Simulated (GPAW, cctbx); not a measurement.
# How far are the atoms of SbP from free atoms?

Question: by how much does bonding change the X-ray structure factors of SbP, and what does a routine refinement make of it?

The cell comes from substitution in a known structure type and wasn't matched to any measured phase. All numbers below are calculated.

## 1. Find the equilibrium geometry

The density hangs on the geometry, so cell and atoms are relaxed first, with the symmetry held. The cutoff is set higher than for the density because stress converges slowly with plane waves.

Settings: GPAW 26.7.0, PBE, 570 eV, 5×5×5 k-points, Fermi–Dirac width 0.05 eV, BFGS to 0.03 eV/Å.

```text
cell
1.0
    -1.973000000    3.417336243    0.000000000
    -3.946000000    0.000000000    0.000000000
    -1.973000000    1.139112081    3.574666667
Sb P
1 1
Direct
0.500000000 0.500000000 0.500000000
0.000000000 0.000000000 0.000000000
```

```console
$ OMP_NUM_THREADS=1 mpirun -n 4 gpaw python run.py > gpaw.log
```

```text
BFGS:    0       -9.434556        1.354750
BFGS:    1       -9.468118        1.116008
BFGS:    2       -9.526552        0.174589
BFGS:    3       -9.528008        0.085676
BFGS:    4       -9.528331        0.083615
BFGS:    5       -9.529455        0.010480
cell  3.8865 3.8865 4.0609  61.41 61.41 60.00
volume 44.275 A^3, largest force 0.000 eV/A, largest stress 0.08 GPa
```

After 5 steps the volume has changed by -8.2 % and the energy by -0.095 eV; the largest stress left is 0.08 GPa. It took 14 s on 4 cores of Intel(R) Xeon(R) Platinum 8488C (Sapphire Rapids) (shared host), peak memory 0.75 GiB.

Relaxed structure: R-3m (no. 166), a = 3.8865 Å, b = 3.8865 Å, c = 10.1538 Å, α = 90.00°, β = 90.00°, γ = 120.00°.

```
atom  mult.    x    y    z
 Sb1      3  1/3  2/3  1/6
  P1      3    0    0    0
```

## 2. Density and charge transfer

X-rays see the whole electron density, so the PAW density is rebuilt with its core regions. Subtracting spherical free atoms from the same code cancels the cores and leaves the deformation density Δρ, the part due to bonding.

Settings: PBE, 450 eV, 6×6×6 k-points, Fermi–Dirac width 0.05 eV; primitive cell of 2 atoms.

```console
$ OMP_NUM_THREADS=1 mpirun -n 4 gpaw python run.py > gpaw.log
```

```text
|iter:   1|       0s |   -9.598516 | +0.51 |       |
|iter:   2|       0s |   -9.566886 | -1.56 | -1.28 |
|iter:   3|       0s |   -9.443547 | -1.88 | -1.33 |
...
|iter:   6|       0s |   -9.446016c| -5.40 | -3.30 |
|iter:   7|       0s |   -9.446015c| -6.51 | -3.74 |
|iter:   8|       1s |   -9.446015c| -7.72c| -4.66c|
```

```text
grid (40, 40, 40)  electrons 66.000  moved by bonding 0.331 e
deformation density beyond 0.5 A of the nuclei: max 0.065, min -0.045 e/A^3
atom        x       y       z   Voronoi charge  moment
Sb1    0.5000  0.5000  0.5000      0.216       0.00
P 2    0.0000  0.0000  0.0000     -0.216       0.00
mean inner potential of superposed free atoms 17.827 V
total magnetic moment 0.000 muB
```

Deformation density in a plane through the shortest contact of the Sb atom at the origin, in 0.01 e/Å³ (clipped at ±99); x from -1.6 to 4.4 Å, y from 2.4 down to -2.4 Å:

```text
  1   4   3  -1  -1  -2   1   4   3  -2  -1   1  -1  -2   0   4
 -1   1   2   2   3   3   2   1   0  -2  -3   0  -1  -3  -1   1
 -1   0   1   4   6   5   2   0  -1   0   1   4   2   0  -1   0
  0  -1  -1   1   3   2   0  -1   0   1   4   6   5   2   0  -1
  1   0  -3  -2   0  -2  -3   0   1   2   2   3   2   2   1   0
  4   2  -2  -1   .  -1  -2   2   4   3  -1   .  -2   2   4   2
  6   3   0   .   .   .   0   3   6   3   .   .   .   3   6   4
  4   2  -2  -1   .  -1  -2   2   4   2  -2   .  -1   3   4   2
  1  -1  -3  -2   0  -2  -2   0   1   2   2   3   2   2   1   0
  0  -1   0   2   3   1  -1  -1   0   2   5   6   4   1   0  -1
 -1   0   2   5   6   4   1   0  -1   0   2   4   1   0  -1   0
  0   1   2   3   3   2   2   1  -1  -3  -1   0  -3  -2   0   1
  3   4   1  -2  -1  -1   3   4   1  -2  -1   1  -1  -2   3   4
```

Atoms in or within 0.15 Å of the plane: Sb (0.0, 0.0), P (2.8, 0.0) Å. Dots mark points within about 0.45 Å of a nucleus; large values next to them are atomic features.

P gains most (-0.22 e) and Sb loses most (+0.22 e), as electronegativity suggests. Such charges fall far short of formal ones, since overlapping free atoms already put density on their neighbours. Along the shortest contact from the Sb atom at the map's origin, Sb–P at 2.81 Å, Δρ is +0.06 e/Å³ at the midpoint and highest, +0.06, 1.63 Å from Sb (points within 0.5 Å of a nucleus left out): a modest build-up. Point values carry grid noise of about 0.01 e/Å³. The run needed 8 iterations, 5.2 s.

## 3. From the density to structure factors

The Fourier components of Δρ, added to those of the free atoms, give the static X-ray structure factors; the Mott–Bethe relation turns them into the Fourier components V of the potential that fast electrons feel.

```text
static structure factors of the conventional cell: F in electrons, V (Mott-Bethe) in volts
   h  k  l      d  |F| table  |F| free   |F| DFT   change   |V| free  |V| DFT  change %
   0  0  3  3.3846    97.526    97.521    97.054   -0.467     4.142    4.327      4.5
   1  0  1  3.1949    96.599    96.589    96.172   -0.417     4.019    4.166      3.7
   1  0 -2  2.8053   159.404   159.519   159.749    0.230    10.450   10.388     -0.6
   1  0  4  2.0267   143.009   143.054   142.798   -0.255     7.788    7.824      0.5
   1  1  0  1.9433   140.740   140.771   140.461   -0.310     7.458    7.498      0.5
   1  0 -5  1.7388    82.010    81.961    82.176    0.215     2.717    2.694     -0.8
   0  0  6  1.6923   133.057   133.035   132.652   -0.383     6.420    6.458      0.6
   1  1  3  1.6852    80.971    80.920    81.136    0.216     2.654    2.633     -0.8
   2  0 -1  1.6603    80.463    80.412    80.642    0.230     2.624    2.602     -0.8
   2  0  2  1.5974   129.748   129.703   129.344   -0.359     6.014    6.046      0.5
   2  0 -4  1.4027   122.039   121.954   122.309    0.355     5.163    5.139     -0.5
   1  0  7  1.3321    72.212    72.185    72.260    0.075     2.193    2.189     -0.2
   2  0  5  1.2958    71.089    71.071    71.143    0.072     2.140    2.136     -0.2
   1  1  6  1.2762   116.202   116.110   116.223    0.113     4.602    4.596     -0.1
```

The largest X-ray change is -0.47 e on 003, 0.5 % of |F|. For electrons V goes as (Z − F)/g², so a change of F counts against Z − F, which is small at low angle and wherever the atoms' terms cancel: |V| of 003 moves by +4.5 % (4.14 to 4.33 V) against -0.5 % in |F|. The last three rows change by 0.11 e or less, against 0.47 e at the top: the effect is concentrated at low angle. The tabulated Hartree–Fock atoms differ from the free DFT atoms by up to 0.12 e, so the choice of reference atom matters too.

## 4. What a spherical-atom refinement makes of it

Routine crystallography fits spherical atoms. To see the bias, intensities are simulated from tabulated atoms plus the DFT change ΔF, so that bonding alone can misfit (2006 reflections of the full sphere, merged to the counts below, to 0.45 Å, 1.5 % proportional noise plus counting noise, assumed isotropic U as listed, Δρ smeared by the mean U) and refined with cctbx over different ranges.

| range | data | R1 | GooF | U Sb1 (true 0.0057) | U P1 (true 0.0087) | largest shift (Å) | Δρ max, min (e/Å³) |
| --- | --- | --- | --- | --- | --- | --- | --- |
| all data | 215 | 0.0029 | 0.92 | 0.0057 | 0.0087 | 0.0000 | 0.20, -0.21 |
| low resolution, d > 0.84 | 41 | 0.0028 | 0.85 | 0.0057 | 0.0087 | 0.0000 | 0.12, -0.09 |
| high order, d < 0.75 | 160 | 0.0030 | 0.93 | 0.0057 | 0.0087 | 0.0000 | 0.20, -0.22 |
| occupancies free, d > 0.7 | 66 | 0.0026 | 0.86 | 0.0057 | 0.0085 | 0.0000 | 0.15, -0.10 |

With all data GooF is 0.92, so at this noise the bonding hardly shows; the top residual peak, near noise level, lies 1.04 Å from Sb and 2.34 Å from P. No U is off by more than 3 s.u. at low resolution. Symmetry fixes every coordinate, so the shifts are zero by construction. With Sb1 held at 1 and the scale free, the other occupancies refine to P1 0.994(0.003), within three s.u. of full.

## 5. Answer

Bonding moves 0.33 e in the primitive cell of SbP and changes the structure factors of the conventional cell in the table above by at most 0.47 e (003, 0.5 %). The shortest bond, Sb–P, has Δρ = +0.06 e/Å³ at its midpoint. With all data GooF is 0.92, so at this noise the bonding hardly shows. Limits: static density, frozen cores, no spin–orbit coupling.

[Outputs are excerpts: Python notices, other lines and further rows are left out; steps that failed or that the build refused (PBEsol, TPSS) are not shown.]

[Logs are printed without paths, hosts, clocks, repeated set-up lines and the standing remarks that a program may print on its own settings, such as how far it seeks lower states.]
